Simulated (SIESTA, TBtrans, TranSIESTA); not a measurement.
# Green-function transport: Ge chain with one bond drawn out by 2.0 Å, part 3 of 4

How does Ge chain with one bond drawn out by 2.0 Å carry current as the voltage rises? The current runs along the third cell vector; the first and last atoms are layers of the leads.

SIESTA 5.4.2, TranSIESTA 5.4.2 and TBtrans 5.4.2; PBE, numerical atomic orbitals (SZP), PseudoDojo norm-conserving files converted to PSML; Green functions with half-infinite leads (the session's first sound run).

So far, transmission at the Fermi level: step 4 (transmission at zero bias, case first run) 0.121. Also open channels of the lead: step 4 3.00.

**6. Transmission and current under bias, bias 0.2 V**

This step: PBE, numerical atomic orbitals (SZP), PseudoDojo norm-conserving files converted to PSML; open system by non-equilibrium Green functions (TBtrans 5.4.2).

The transmission is formed anew from the Hamiltonian under bias, and the current is its integral weighted by the difference of the leads' Fermi functions.

TBT.fdf reads:

```
TS.Voltage 0.2 eV
%block TBT.k
  1 0 0 0.0
  0 1 0 0.0
  0 0 1 0.0
%endblock TBT.k
%block TBT.Contour.line
  from -2.0125 eV to 2.0125 eV
  delta 0.025 eV
  method mid-rule
%endblock TBT.Contour.line
TBT.T.Bulk true
TBT.DOS.Gf true
TBT.T.Eig 3
TBT.Elecs.Eta 0.0001 eV
TBT.DOS.A true
TBT.Current.Orb true
%include DEV.fdf
```

The run is started by

```bash
> OMP_NUM_THREADS=1 mpirun -n 2 tbtrans TBT.fdf > main.tbt0.2.out
```

Output:

```text
[set-up: chosen lines alone; mixer, timer, moment and ruler lines and repeats of a warning are left out throughout]
                           *  WELCOME TO TBtrans  *
reinit: Reading from file TBT.fdf
reinit: System Label: DEV
tbt: Number of transport k-points = 1
tbt: Electronic temperature (reference)             =  300.0000 K
tbt: Voltage                                        =    0.2000 Volts
tbt:           >> Electrodes <<
tbt: >> Left
tbt:   Chemical shift                               =    0.100000 eV
tbt:   Electronic temperature                       =  300.000000 K
tbt:   Electrode self-energy imaginary Eta          =  0.1000E-03 eV
tbt: >> Right
tbt:   Chemical shift                               =   -0.100000 eV
tbt:   Electronic temperature                       =  300.000000 K
tbt:   Electrode self-energy imaginary Eta          =  0.1000E-03 eV
ts:              >> TBtrans contour <<
 Left principal cell is perfect!
 Right principal cell is perfect!
Region (4): [A]-device
  [ 5 -- 8 ]
  [ 1 -- 4 ]
  [ 5 -- 7 ]
  [ 9 -- 12 ]
  [ 6 -- 8 ]
Region (3): [TRI] device region
tbt: [memory] sum of electrode and sparse: 679.695 kB
tbt: Estimated file size of DEV.TBT.nc: 1.590 MB
[...]
Currents (ensure entire Fermi function window):
Left -> Right, V [V] / I [A]: 0.200000     V / 0.935721E-06 A
Left -> Right, V [V] / P [W]: 0.200000     V / -.921741E-07 W
```

Run time: 2.5 s. Hardware: 2 MPI ranks of Arm Neoverse V1, shared host; peak memory 0.19 GiB.

This step gave:

* transmission at the Fermi level: 0.1209
* current: 1.87e-6 A, both spins

One spin; bias 0.2 V. Table of transmission by energy, zero at the mean Fermi level:

energy (eV), transmission and a bar from the least value:
```
   -2.000      0.038 
   -1.900      0.040 
   -1.800      0.042 #
   -1.700      0.044 #
   -1.600      0.046 #
   -1.500      0.048 ##
   -1.400      0.050 ##
   -1.300      0.052 ###
   -1.200      0.054 ###
   -1.100      0.057 ###
   -1.000      0.061 ####
   -0.900      0.066 #####
   -0.800      0.072 ######
   -0.700      0.078 #######
   -0.600      0.086 #########
   -0.500      0.094 ##########
   -0.400      0.101 ###########
   -0.300      0.108 #############
   -0.200      0.113 ##############
   -0.100      0.117 ##############
    0.000      0.121 ###############
    0.100      0.124 ################
    0.200      0.127 ################
    0.300      0.129 #################
    0.400      0.132 #################
    0.500      0.135 ##################
    0.600      0.138 ##################
    0.700      0.141 ###################
    0.800      0.144 ###################
    0.900      0.148 ####################
    1.000      0.152 #####################
    1.100      0.156 #####################
    1.200      0.160 ######################
    1.300      0.165 #######################
    1.400      0.170 ########################
    1.500      0.175 #########################
    1.600      0.180 ##########################
    1.700      0.185 ###########################
    1.800      0.191 ############################
    1.900      0.197 #############################
    2.000      0.203 ##############################
```

The current is 1.87 μA for both spins, so I/V is 0.121 G0. TBtrans prints one spin, half of that. By hand: Landauer's sum over the window from -0.1 to 0.1 eV: T at five even points is 0.117, 0.119, 0.121, 0.122, 0.124, Simpson's rule gives a mean of 0.121, and I ≈ 77.48 µS × 0.121 × 0.2 V = 1.87 μA, with sharp Fermi edges.

**7. The open system under bias, bias 0.4 V**

This step: PBE, numerical atomic orbitals (SZP), PseudoDojo norm-conserving files converted to PSML; open system by non-equilibrium Green functions (TranSIESTA 5.4.2).

The bias moves on to 0.4 V from the last converged density.

DEV.fdf reads:

```
SystemLabel DEV
NumberOfAtoms 12
NumberOfSpecies 1
%block ChemicalSpeciesLabel
  1 32 Ge
%endblock ChemicalSpeciesLabel
LatticeConstant 1.0 Ang
%block LatticeVectors
  9.000000 0.000000 0.000000
  0.000000 9.000000 0.000000
  0.000000 0.000000 30.200000
%endblock LatticeVectors
AtomicCoordinatesFormat Ang
%block AtomicCoordinatesAndAtomicSpecies
  4.500000 4.500000 1.175000 1
  4.500000 4.500000 3.525000 1
  4.500000 4.500000 5.875000 1
  4.500000 4.500000 8.225000 1
  4.500000 4.500000 10.575000 1
  4.500000 4.500000 12.925000 1
  4.500000 4.500000 17.275000 1
  4.500000 4.500000 19.625000 1
  4.500000 4.500000 21.975000 1
  4.500000 4.500000 24.325000 1
  4.500000 4.500000 26.675000 1
  4.500000 4.500000 29.025000 1
%endblock AtomicCoordinatesAndAtomicSpecies
XC.Functional GGA
XC.Authors PBE
PAO.BasisSize SZP
PAO.EnergyShift 0.01 Ry
PAO.SplitNorm 0.15
Mesh.Cutoff 250 Ry
ElectronicTemperature 300 K
Spin non-polarized
MaxSCFIterations 120
SCF.MustConverge true
SCF.DM.Tolerance 0.002
SCF.H.Tolerance 0.03 eV
TS.SCF.DM.Tolerance 0.0001
TS.SCF.H.Tolerance 3.675e-04 Ry
SCF.Mixer.Method Pulay
SCF.Mixer.Weight 0.1
SCF.Mixer.History 4
WriteMullikenPop 1
%block kgrid.MonkhorstPack
  1 0 0 0.0
  0 1 0 0.0
  0 0 5 0.0
%endblock kgrid.MonkhorstPack
%block TS.Elecs
  Left
  Right
%endblock TS.Elecs
%block TS.Elec.Left
  HS ELEC.TSHS
  DM-init bulk
  chemical-potential Left
  semi-inf-direction -A3
  electrode-position 1
  bulk true
  Eta 0.0001 eV
  Out-of-core true
  tbt.Out-of-core false
%endblock TS.Elec.Left
%block TS.Elec.Right
  HS ELEC.TSHS
  DM-init bulk
  chemical-potential Right
  semi-inf-direction +A3
  electrode-position end -1
  bulk true
  Eta 0.0001 eV
  Out-of-core true
  tbt.Out-of-core false
%endblock TS.Elec.Right
%block TS.ChemPots
  Left
  Right
%endblock TS.ChemPots
%block TS.ChemPot.Left
  mu V/2
  contour.eq
    begin
      C-Left
      T-Left
    end
%endblock TS.ChemPot.Left
%block TS.Contour.C-Left
  part circle
  from -50.0 eV + V/2 to -10 kT + V/2
  points 25
  method g-legendre
%endblock TS.Contour.C-Left
%block TS.Contour.T-Left
  part tail
  from prev to inf
  points 10
  method g-fermi
%endblock TS.Contour.T-Left
%block TS.ChemPot.Right
  mu -V/2
  contour.eq
    begin
      C-Right
      T-Right
    end
%endblock TS.ChemPot.Right
%block TS.Contour.C-Right
  part circle
  from -50.0 eV - V/2 to -10 kT - V/2
  points 25
  method g-legendre
%endblock TS.Contour.C-Right
%block TS.Contour.T-Right
  part tail
  from prev to inf
  points 10
  method g-fermi
%endblock TS.Contour.T-Right
TS.Elecs.Neglect.Principal true
TS.Contours.Eq.Pole 2.5 eV
%block TS.Contours.nEq
  neq
%endblock TS.Contours.nEq
%block TS.Contour.nEq.neq
  part line
  from -|V|/2 - 5 kT to |V|/2 + 5 kT
  delta 0.02 eV
  method mid-rule
%endblock TS.Contour.nEq.neq
SaveElectrostaticPotential true
DM.UseSaveDM true
SolutionMethod transiesta
TS.Voltage 0.4 eV
TS.SCF.dQ.Converge false
TS.Contours.nEq.Eta 0.005 eV
```

The run is started by

```bash
> OMP_NUM_THREADS=1 mpirun -n 2 siesta DEV.fdf > main.scf0.4.out
```

Output:

```text
[...]
initatomlists: Number of atoms, orbitals, and projectors:     12   168   216
siesta: k-grid: Number of k-points = 3
ts: Voltage                                         =    0.4000 Volts
Attempting to read DM, EDM from TSDE file... Succeeded...
InitMesh: MESH = 90 x 90 x 288 = 2332800
[...]
iscf     Eharris(eV)        E_KS(eV)     FreeEng(eV)     dDmax    Ef(eV) dHmax(eV)
[...]
ts-scf:    5   -33462.993231   -33463.107421   -33463.107421  0.002703 -4.938379  0.017471
ts-q:    55.136    55.202     0.821    55.202     0.816 -0.243E-01
[...]
ts-q:    55.136    55.202     0.821    55.202     0.817 -0.242E-01
ts-scf:    8   -33463.114070   -33463.112443   -33463.112443  0.000096 -4.938379  0.002352
[...]
SCF Convergence by DM+H criterion
max |DM_out - DM_in|         :     0.0000964764
max |H_out - H_in|      (eV) :     0.0023515935
     Q(TS) - Q(dev)          :    -0.0241837495
SCF cycle converged after 8 iterations
Total charge                  [Q]  :    167.97582
Excess charge                [dQ]  : -2.41837E-02
siesta:         Total =  -29125.957663
siesta:         Fermi =      -4.938379
dhscf: Vacuum level (max, mean) =    0.272237   -0.070700 eV
Job completed
```

It took 16 s on 2 MPI ranks; peak memory 0.64 GiB.

Electrostatic, mean over the points within 1.5 Å of the atoms' projections. Table of potential energy less that at 0 V, bias 0.4 V by z:

z (Å), potential energy less that at 0 V, bias 0.4 V (eV) and a bar from the least value:
```
        0      0.200 ############################
        1      0.197 ############################
        2      0.194 ############################
        3      0.191 ############################
        4      0.188 ############################
        5      0.185 ###########################
        6      0.184 ###########################
        7      0.185 ###########################
        8      0.189 ############################
        9      0.190 ############################
       10      0.195 ############################
       11      0.195 ############################
       12      0.216 #############################
       13      0.224 ##############################
       14      0.155 #########################
       15      0.014 ################
       16     -0.131 ######
       17     -0.221 
       18     -0.221 
       19     -0.199 #
       20     -0.197 ##
       21     -0.192 ##
       22     -0.191 ##
       23     -0.187 ##
       24     -0.185 ##
       25     -0.186 ##
       26     -0.188 ##
       27     -0.191 ##
       28     -0.194 ##
       29     -0.198 ##
       30     -0.201 #
```

The open region is not held to a fixed charge; it ends 0.024 electron under neutrality, which is small.

**8. Transmission and current under bias, bias 0.4 V**

This step: PBE, numerical atomic orbitals (SZP), PseudoDojo norm-conserving files converted to PSML; open system by non-equilibrium Green functions (TBtrans 5.4.2).

TBT.fdf, as its differences from that of step 6:

```diff
@@ -1,2 +1,2 @@
-TS.Voltage 0.2 eV
+TS.Voltage 0.4 eV
 %block TBT.k
```

The run is started by

```bash
> OMP_NUM_THREADS=1 mpirun -n 2 tbtrans TBT.fdf > main.tbt0.4.out
```

Output:

```text
[set-up: chosen lines alone; mixer, timer, moment and ruler lines and repeats of a warning are left out throughout]
                           *  WELCOME TO TBtrans  *
reinit: Reading from file TBT.fdf
reinit: System Label: DEV
tbt: Number of transport k-points = 1
tbt: Electronic temperature (reference)             =  300.0000 K
tbt: Voltage                                        =    0.4000 Volts
tbt:           >> Electrodes <<
tbt: >> Left
tbt:   Chemical shift                               =    0.200000 eV
tbt:   Electronic temperature                       =  300.000000 K
[...]
tbt:   Chemical shift                               =   -0.200000 eV
tbt:   Electronic temperature                       =  300.000000 K
tbt:   Electrode self-energy imaginary Eta          =  0.1000E-03 eV
ts:              >> TBtrans contour <<
 Left principal cell is perfect!
 Right principal cell is perfect!
Region (4): [A]-device
  [ 5 -- 8 ]
  [ 1 -- 4 ]
  [ 5 -- 7 ]
  [ 9 -- 12 ]
  [ 6 -- 8 ]
Region (3): [TRI] device region
tbt: [memory] sum of electrode and sparse: 679.695 kB
tbt: Estimated file size of DEV.TBT.nc: 1.590 MB
[...]
Currents (ensure entire Fermi function window):
Left -> Right, V [V] / I [A]: 0.400000     V / 0.185290E-05 A
Left -> Right, V [V] / P [W]: 0.400000     V / -.361752E-06 W
```

Wall time 2.6 s (2 MPI ranks); peak memory 0.19 GiB.

One spin; bias 0.4 V. Table of transmission by energy, zero at the mean Fermi level:

| energy (eV) | transmission |
| --- | --- |
| -2.000 | 0.0383 |
| -1.800 | 0.0418 |
| -1.600 | 0.0457 |
| -1.400 | 0.0499 |
| -1.200 | 0.0543 |
| -1.000 | 0.0590 |
| -0.800 | 0.0706 |
| -0.600 | 0.0845 |
| -0.400 | 0.0993 |
| -0.200 | 0.111 |
| 0.000 | 0.120 |
| 0.200 | 0.126 |
| 0.400 | 0.132 |
| 0.600 | 0.138 |
| 0.800 | 0.145 |
| 1.000 | 0.152 |
| 1.200 | 0.161 |
| 1.400 | 0.170 |
| 1.600 | 0.180 |
| 1.800 | 0.191 |
| 2.000 | 0.203 |

The current is 3.71 μA for both spins, so I/V is 0.120 G0. TBtrans prints one spin, half of that. By hand: Landauer's sum over the window from -0.2 to 0.2 eV: T at five even points is 0.111, 0.116, 0.120, 0.123, 0.126, Simpson's rule gives a mean of 0.120, and I ≈ 77.48 µS × 0.120 × 0.4 V = 3.71 μA, with sharp Fermi edges.

**9. The open system under bias, bias 0.6 V**

This step: PBE, numerical atomic orbitals (SZP), PseudoDojo norm-conserving files converted to PSML; open system by non-equilibrium Green functions (TranSIESTA 5.4.2).

The bias moves on to 0.6 V from the last converged density.

DEV.fdf, as its differences from that of step 7:

```diff
@@ -134,3 +134,3 @@
 SolutionMethod transiesta
-TS.Voltage 0.4 eV
+TS.Voltage 0.6 eV
 TS.SCF.dQ.Converge false
```

The run is started by

```bash
> OMP_NUM_THREADS=1 mpirun -n 2 siesta DEV.fdf > main.scf0.6.out
```

Output:

```text
[...]
initatomlists: Number of atoms, orbitals, and projectors:     12   168   216
siesta: k-grid: Number of k-points = 3
ts: Voltage                                         =    0.6000 Volts
Attempting to read DM, EDM from TSDE file... Succeeded...
InitMesh: MESH = 90 x 90 x 288 = 2332800
[...]
iscf     Eharris(eV)        E_KS(eV)     FreeEng(eV)     dDmax    Ef(eV) dHmax(eV)
[...]
ts-scf:    6   -33463.102541   -33463.099507   -33463.099507  0.000338 -4.938379  0.009902
ts-q:    55.137    55.202     0.822    55.202     0.815 -0.245E-01
[...]
ts-q:    55.137    55.202     0.822    55.202     0.815 -0.239E-01
ts-scf:    9   -33463.105025   -33463.103486   -33463.103486  0.000074 -4.938379  0.002762
[...]
SCF Convergence by DM+H criterion
max |DM_out - DM_in|         :     0.0000735382
max |H_out - H_in|      (eV) :     0.0027615825
     Q(TS) - Q(dev)          :    -0.0239289150
SCF cycle converged after 9 iterations
Total charge                  [Q]  :    167.97607
Excess charge                [dQ]  : -2.39289E-02
siesta:         Total =  -29125.948706
siesta:         Fermi =      -4.938379
dhscf: Vacuum level (max, mean) =    0.372237   -0.070055 eV
Job completed
```

The job ended after 17 s (2 MPI ranks; peak memory 0.64 GiB).

Electrostatic, mean over the points within 1.5 Å of the atoms' projections. Potential energy less that at 0 V, bias 0.6 V against z:

z (Å), potential energy less that at 0 V, bias 0.6 V (eV) and a bar from the least value:
```
        0      0.300 ############################
        1      0.295 ############################
        2      0.291 ############################
        3      0.286 ############################
        4      0.282 ###########################
        5      0.278 ###########################
        6      0.276 ###########################
        7      0.278 ###########################
        8      0.285 ############################
        9      0.287 ############################
       10      0.294 ############################
       11      0.295 ############################
       12      0.328 #############################
       13      0.339 ##############################
       14      0.234 #########################
       15      0.023 ################
       16     -0.194 ######
       17     -0.330 
       18     -0.330 
       19     -0.298 #
       20     -0.294 ##
       21     -0.288 ##
       22     -0.287 ##
       23     -0.280 ##
       24     -0.278 ##
       25     -0.279 ##
       26     -0.283 ##
       27     -0.287 ##
       28     -0.292 ##
       29     -0.296 ##
       30     -0.301 #
```

The open region is not held to a fixed charge; it ends 0.024 electron under neutrality, which is small.

**10. Transmission and current under bias, bias 0.6 V**

This step: PBE, numerical atomic orbitals (SZP), PseudoDojo norm-conserving files converted to PSML; open system by non-equilibrium Green functions (TBtrans 5.4.2).

TBT.fdf, as its differences from that of step 8:

```diff
@@ -1,2 +1,2 @@
-TS.Voltage 0.4 eV
+TS.Voltage 0.6 eV
 %block TBT.k
```

The run is started by

```bash
> OMP_NUM_THREADS=1 mpirun -n 2 tbtrans TBT.fdf > main.tbt0.6.out
```

Output:

```text
[set-up: chosen lines alone; mixer, timer, moment and ruler lines and repeats of a warning are left out throughout]
                           *  WELCOME TO TBtrans  *
reinit: Reading from file TBT.fdf
reinit: System Label: DEV
tbt: Number of transport k-points = 1
tbt: Electronic temperature (reference)             =  300.0000 K
tbt: Voltage                                        =    0.6000 Volts
tbt:           >> Electrodes <<
tbt: >> Left
tbt:   Chemical shift                               =    0.300000 eV
tbt:   Electronic temperature                       =  300.000000 K
[...]
tbt:   Chemical shift                               =   -0.300000 eV
tbt:   Electronic temperature                       =  300.000000 K
tbt:   Electrode self-energy imaginary Eta          =  0.1000E-03 eV
ts:              >> TBtrans contour <<
 Left principal cell is perfect!
 Right principal cell is perfect!
Region (4): [A]-device
  [ 5 -- 8 ]
  [ 1 -- 4 ]
  [ 5 -- 7 ]
  [ 9 -- 12 ]
  [ 6 -- 8 ]
Region (3): [TRI] device region
tbt: [memory] sum of electrode and sparse: 679.695 kB
tbt: Estimated file size of DEV.TBT.nc: 1.590 MB
[...]
Currents (ensure entire Fermi function window):
Left -> Right, V [V] / I [A]: 0.600000     V / 0.273297E-05 A
Left -> Right, V [V] / P [W]: 0.600000     V / -.788249E-06 W
```

It took 2.7 s on 2 MPI ranks; peak memory 0.19 GiB.

One spin; bias 0.6 V. Transmission against energy, zero at the mean Fermi level:

energy (eV), transmission and a bar from the least value:
```
   -2.000      0.038 
   -1.900      0.040 
   -1.800      0.042 #
   -1.700      0.044 #
   -1.600      0.046 #
   -1.500      0.048 ##
   -1.400      0.050 ##
   -1.300      0.052 ###
   -1.200      0.054 ###
   -1.100      0.057 ###
   -1.000      0.059 ####
   -0.900      0.061 ####
   -0.800      0.069 #####
   -0.700      0.075 #######
   -0.600      0.082 ########
   -0.500      0.089 #########
   -0.400      0.096 ###########
   -0.300      0.103 ############
   -0.200      0.109 #############
   -0.100      0.114 ##############
    0.000      0.119 ###############
    0.100      0.122 ###############
    0.200      0.126 ################
    0.300      0.129 ################
    0.400      0.132 #################
    0.500      0.135 ##################
    0.600      0.138 ##################
    0.700      0.141 ###################
    0.800      0.145 ###################
    0.900      0.149 ####################
    1.000      0.153 #####################
    1.100      0.157 #####################
    1.200      0.161 ######################
    1.300      0.166 #######################
    1.400      0.170 ########################
    1.500      0.175 #########################
    1.600      0.181 ##########################
    1.700      0.186 ###########################
    1.800      0.192 ############################
    1.900      0.198 #############################
    2.000      0.204 ##############################
```

The current is 5.47 μA for both spins, so I/V is 0.118 G0. TBtrans prints one spin, half of that. By hand: Landauer's sum over the window from -0.3 to 0.3 eV: T at five even points is 0.103, 0.112, 0.119, 0.124, 0.129, Simpson's rule gives a mean of 0.118, and I ≈ 77.48 µS × 0.118 × 0.6 V = 5.47 μA, with sharp Fermi edges.

(Part 3 of 4 ends here.)

[Logs are printed without paths, hosts, clocks, repeated set-up lines and the standing remarks that a program may print on its own settings, such as how far it seeks lower states.]

[Hosts, paths, dates, database ids (printed as entryN), source tags and the programs' standing remarks are cut or masked in the printed files.]

[The hand estimate by Mott's formula is printed only where it lies within 25 % of the full integral.]
